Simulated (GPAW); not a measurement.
# Screening of a field by 2H-TiBr2 monolayer

Aim: the dipole that a field along the normal induces in 2H-TiBr2 monolayer.

Calculated with GPAW 26.7.0; GPAW, PAW setups; layer in a repeated cell with vacuum, relaxation of atoms and in-plane cell, in the first sound run; inputs show where later runs differ.

This is a report of a sequence of runs, with most program output left out.

### Step 1. The starting structure

The cell holds 3 atoms: 2 Br and 1 Ti. Cell: a = 3.614 Å, b = 3.614 Å, c = 21.552 Å, α = 90.0°, β = 90.0°, γ = 120.0°. Vacuum lies along c.

As a file:

```cif
data_structure
_symmetry_space_group_name_H-M 'P 1'
_symmetry_Int_Tables_number 1
_cell_length_a 3.6142
_cell_length_b 3.6142
_cell_length_c 21.5516
_cell_angle_alpha 90.000
_cell_angle_beta 90.000
_cell_angle_gamma 120.000
_cell_volume 243.80
loop_
_atom_site_label
_atom_site_type_symbol
_atom_site_fract_x
_atom_site_fract_y
_atom_site_fract_z
_atom_site_occupancy
Br1 Br 0.33333 0.66667 0.41760 1
Ti2 Ti 0.00000 0.00000 0.50000 1
Br3 Br 0.33333 0.66667 0.58240 1
```

### Step 2. Relaxing the atoms

The atoms are relaxed first, since the surface dipole, and with it the work function, follows the positions of the outer layers.

File run.py:

```python
import json
import numpy as np
from ase import Atoms
from ase.filters import FrechetCellFilter
from ase.optimize import BFGS
from gpaw import GPAW, PW

slab = Atoms(
    ['Br', 'Ti', 'Br'],
    positions=[
        [-0.00000, 2.08664, 9.00000],
        [0.00000, 0.00000, 10.77582],
        [-0.00000, 2.08664, 12.55165]],
    cell=[[3.61416, 0.0, 0.0], [-1.80708, 3.12995, 0.0], [0.0, 0.0, 21.5516]],
    pbc=[True, True, True])

slab.calc = GPAW(mode=PW(600), xc='PBE', kpts={'size': (9, 9, 1), 'gamma': True},
                 occupations={'name': 'fermi-dirac', 'width': 0.05}, nbands='160%',
                 convergence={'density': 1e-05}, maxiter=200,
                 symmetry={'tolerance': 1e-3}, txt='slab.txt')
result = {}
# The in-plane cell is free; stress needs a cell that repeats along all three vectors
path = []
opt = BFGS(FrechetCellFilter(slab, mask=[1, 1, 0, 0, 0, 1]), maxstep=0.2)
opt.attach(lambda: path.append((slab.get_potential_energy(), slab.positions.tolist(), slab.get_forces().tolist())))
result['relaxed'] = bool(opt.run(fmax=0.02, steps=45))
result['path'] = path
result['cell'] = slab.cell.tolist()
print('in-plane lattice', slab.cell.cellpar().round(4)[[0, 1, 5]])
energy = slab.get_potential_energy()
fermi = slab.calc.get_fermi_level()
v = slab.calc.get_electrostatic_potential().mean((0, 1)) - fermi
n = slab.calc.get_pseudo_density().mean((0, 1))
L = slab.cell[2, 2]
z = np.arange(len(v)) * L / len(v)
low, high = slab.positions[:, 2].min(), slab.positions[:, 2].max()
below, above = np.interp([low - 6.8, high + 6.8], z, v)
slopes = [np.interp(x, z, np.gradient(v, z)) for x in (low - 6.8, high + 6.8)]
eps = np.array([[slab.calc.get_eigenvalues(k, s) for k in range(len(slab.calc.get_ibz_k_points()))]
                for s in range(slab.calc.get_number_of_spins())]) - fermi
top, bottom = eps[eps < 0].max(), eps[eps > 0].min()
dipole = slab.get_dipole_moment()[2]
print(f'energy {energy:.4f} eV, Fermi level {fermi:.4f} eV, dipole {dipole:.5f} e A')
print(f'potential 6.8 A off the faces, from the Fermi level: lower {below:.4f} eV, upper {above:.4f} eV')
print(f'slope of the potential there: lower {slopes[0]:.5f}, upper {slopes[1]:.5f} eV/A')
print(f'nearest levels on the mesh: {top:.4f} and {bottom:.4f} eV')
print('magnetic moment', round(slab.get_magnetic_moment(), 3))
result.update(energy=energy, fermi=fermi, dipole=dipole, below=below, above=above, slopes=slopes, edges=[top, bottom],
              z=z.tolist(), v=v.tolist(), n=n.tolist(), positions=slab.positions.tolist(),
              forces=slab.get_forces(apply_constraint=False).tolist(), moments=slab.get_magnetic_moments().tolist())
json.dump(result, open('result.json', 'w'))
```

The run is started by

```bash
$ OMP_NUM_THREADS=1 OPENBLAS_NUM_THREADS=1 python run.py
```

Run time: 2.4 min. Hardware: 1 thread of AMD EPYC 9R14 (Zen 4), shared host; peak memory 0.33 GiB.

This run has no spin polarisation, although Ti can carry a moment.

This step gave:

| Property | Result |
| --- | --- |
| dipole along the normal | 5.01e-4 e·Å |
| levels nearest the Fermi level on the mesh | -0.3553, 0.4382 eV from the Fermi level |

Table of electrostatic potential energy of an electron (without an applied field's), less the Fermi level, planar mean by z:

```
z (Å)  electrostatic potential energy of an electron (without an applied field's), less the Fermi level, planar mean (eV)
    0                                                                                                                3.54
    1                                                                                                                3.54
    2                                                                                                                3.55
    3                                                                                                                3.55
    4                                                                                                                3.55
    5                                                                                                                3.55
    6                                                                                                                3.54
    7                                                                                                                3.48
    8                                                                                                                1.85
    9                                                                                                               -16.4
   10                                                                                                               -4.56
   11                                                                                                               -12.5
   12                                                                                                               -8.59
   13                                                                                                               -5.56
   14                                                                                                                3.14
   15                                                                                                                3.52
   16                                                                                                                3.54
   17                                                                                                                3.54
   18                                                                                                                3.54
   19                                                                                                                3.54
   20                                                                                                                3.54
   21                                                                                                                3.54
```

The pseudo valence density, planar mean oscillates, so the rows of the table below give means over windows of 1 Å about each position, cut where the curve ends. Its maxima inside the range that stand out by 2 % of the span (Å: e/Å³): 9.5: 0.427, 10.9: 1.17, 12.1: 0.427. Its minima: 10.0: 0.325, 11.6: 0.325.

Pseudo valence density, planar mean against z; means over each step:

```
z (Å)  pseudo valence density, planar mean (e/Å³)
    5                                      1.3e-5
    6                                      2.6e-4
    7                                     0.00609
    8                                       0.125
    9                                       0.381
   10                                       0.446
   11                                       0.825
   12                                       0.383
   13                                       0.296
   14                                      0.0354
   15                                     0.00141
   16                                      6.6e-5
```

The relaxation lowered the energy of the cell by 0.189 eV (energies extrapolated to zero smearing; the optimiser's log prints free energies). The largest force left on a free atom is 0.0056 eV/Å.

### Step 3. The slab's potential

With the geometry fixed, the planar mean of the potential gives the vacuum level on each side.

This step: GPAW, PAW setups; slab in vacuum (GPAW 26.7.0).

The cell differs from the one that the last finished run ended in (c 21.552 → 21.391 Å).

run.py, as its differences from that of step 2:

```diff
@@ -3,4 +3,2 @@
 from ase import Atoms
-from ase.filters import FrechetCellFilter
-from ase.optimize import BFGS
 from gpaw import GPAW, PW
@@ -10,21 +8,14 @@
     positions=[
-        [-0.00000, 2.08664, 9.00000],
-        [0.00000, 0.00000, 10.77582],
-        [-0.00000, 2.08664, 12.55165]],
-    cell=[[3.61416, 0.0, 0.0], [-1.80708, 3.12995, 0.0], [0.0, 0.0, 21.5516]],
-    pbc=[True, True, True])
+        [0.00000, 2.00138, 9.00000],
+        [0.00000, 0.00000, 10.69541],
+        [0.00000, 2.00138, 12.39083]],
+    cell=[[3.46648, 0.0, 0.0], [-1.73324, 3.00206, 0.0], [0.0, 0.0, 21.3908]],
+    pbc=[True, True, False])
 
-slab.calc = GPAW(mode=PW(600), xc='PBE', kpts={'size': (9, 9, 1), 'gamma': True},
+slab.calc = GPAW(mode=PW(400), xc='PBE', kpts={'size': (9, 9, 1), 'gamma': True},
                  occupations={'name': 'fermi-dirac', 'width': 0.05}, nbands='160%',
                  convergence={'density': 1e-05}, maxiter=200,
+                 poissonsolver={'dipolelayer': 'xy'},
                  symmetry={'tolerance': 1e-3}, txt='slab.txt')
 result = {}
-# The in-plane cell is free; stress needs a cell that repeats along all three vectors
-path = []
-opt = BFGS(FrechetCellFilter(slab, mask=[1, 1, 0, 0, 0, 1]), maxstep=0.2)
-opt.attach(lambda: path.append((slab.get_potential_energy(), slab.positions.tolist(), slab.get_forces().tolist())))
-result['relaxed'] = bool(opt.run(fmax=0.02, steps=45))
-result['path'] = path
-result['cell'] = slab.cell.tolist()
-print('in-plane lattice', slab.cell.cellpar().round(4)[[0, 1, 5]])
 energy = slab.get_potential_energy()
```

Elapsed: 9.9 s, on 1 thread; peak memory 0.19 GiB.

This step gave:

- dipole along the normal: 2.70e-4 e·Å
- levels nearest the Fermi level on the mesh: -0.3548, 0.4374 eV from the Fermi level
- upper work function: 3.540 eV
- lower work function: 3.545 eV
- upper ionisation energy: 3.895 eV

Table of electrostatic potential energy of an electron (without an applied field's), less the Fermi level, planar mean by z:

```
z (Å)  electrostatic potential energy of an electron (without an applied field's), less the Fermi level, planar mean (eV)
    0                                                                                                                3.54
    1                                                                                                                3.55
    2                                                                                                                3.55
    3                                                                                                                3.55
    4                                                                                                                3.55
    5                                                                                                                3.54
    6                                                                                                                3.54
    7                                                                                                                3.45
    8                                                                                                                1.35
    9                                                                                                               -16.9
   10                                                                                                               -5.12
   11                                                                                                               -11.1
   12                                                                                                               -10.4
   13                                                                                                               -3.79
   14                                                                                                                3.23
   15                                                                                                                3.53
   16                                                                                                                3.54
   17                                                                                                                3.54
   18                                                                                                                3.54
   19                                                                                                                3.54
   20                                                                                                                3.54
   21                                                                                                                3.54
```

The pseudo valence density, planar mean by z:

```
z (Å)  pseudo valence density, planar mean (e/Å³)
 0.00                                           0
 0.64                                           0
 1.07                                           0
 1.71                                           0
 2.35                                           0
 2.78                                           0
 3.42                                           0
 4.06                                           0
 4.49                                      2.1e-6
 5.13                                      1.8e-5
 5.78                                      1.1e-4
 6.20                                      4.0e-4
 6.85                                     0.00301
 7.49                                      0.0239
 7.91                                      0.0933
 8.56                                       0.369
 9.20                                       0.404
 9.63                                       0.380
10.27                                       0.591
10.91                                       0.982
11.55                                       0.326
11.98                                       0.427
12.62                                       0.382
13.26                                       0.173
13.69                                      0.0477
14.33                                     0.00596
14.97                                      7.8e-4
15.40                                      2.1e-4
16.04                                      3.0e-5
16.68                                      6.1e-6
17.11                                      2.5e-6
17.75                                           0
18.40                                           0
18.82                                           0
19.47                                           0
20.11                                           0
20.54                                           0
21.18                                           0
```

The layer is gapped, so the Fermi level lies somewhere inside the gap, set by smearing and numerics, and these work functions are no property of the material; the band edges below the vacuum level are. The potential is flat to 1.2e-5 eV/Å where it is read, so the vacuum is wide enough.

[end of part 1 of 2]

[Logs are printed without paths, hosts, clocks, repeated set-up lines and the standing remarks that a program may print on its own settings, such as how far it seeks lower states.]

[Hosts, paths, dates, database ids (printed as entryN), source tags and the programs' standing remarks are cut or masked in the printed files.]
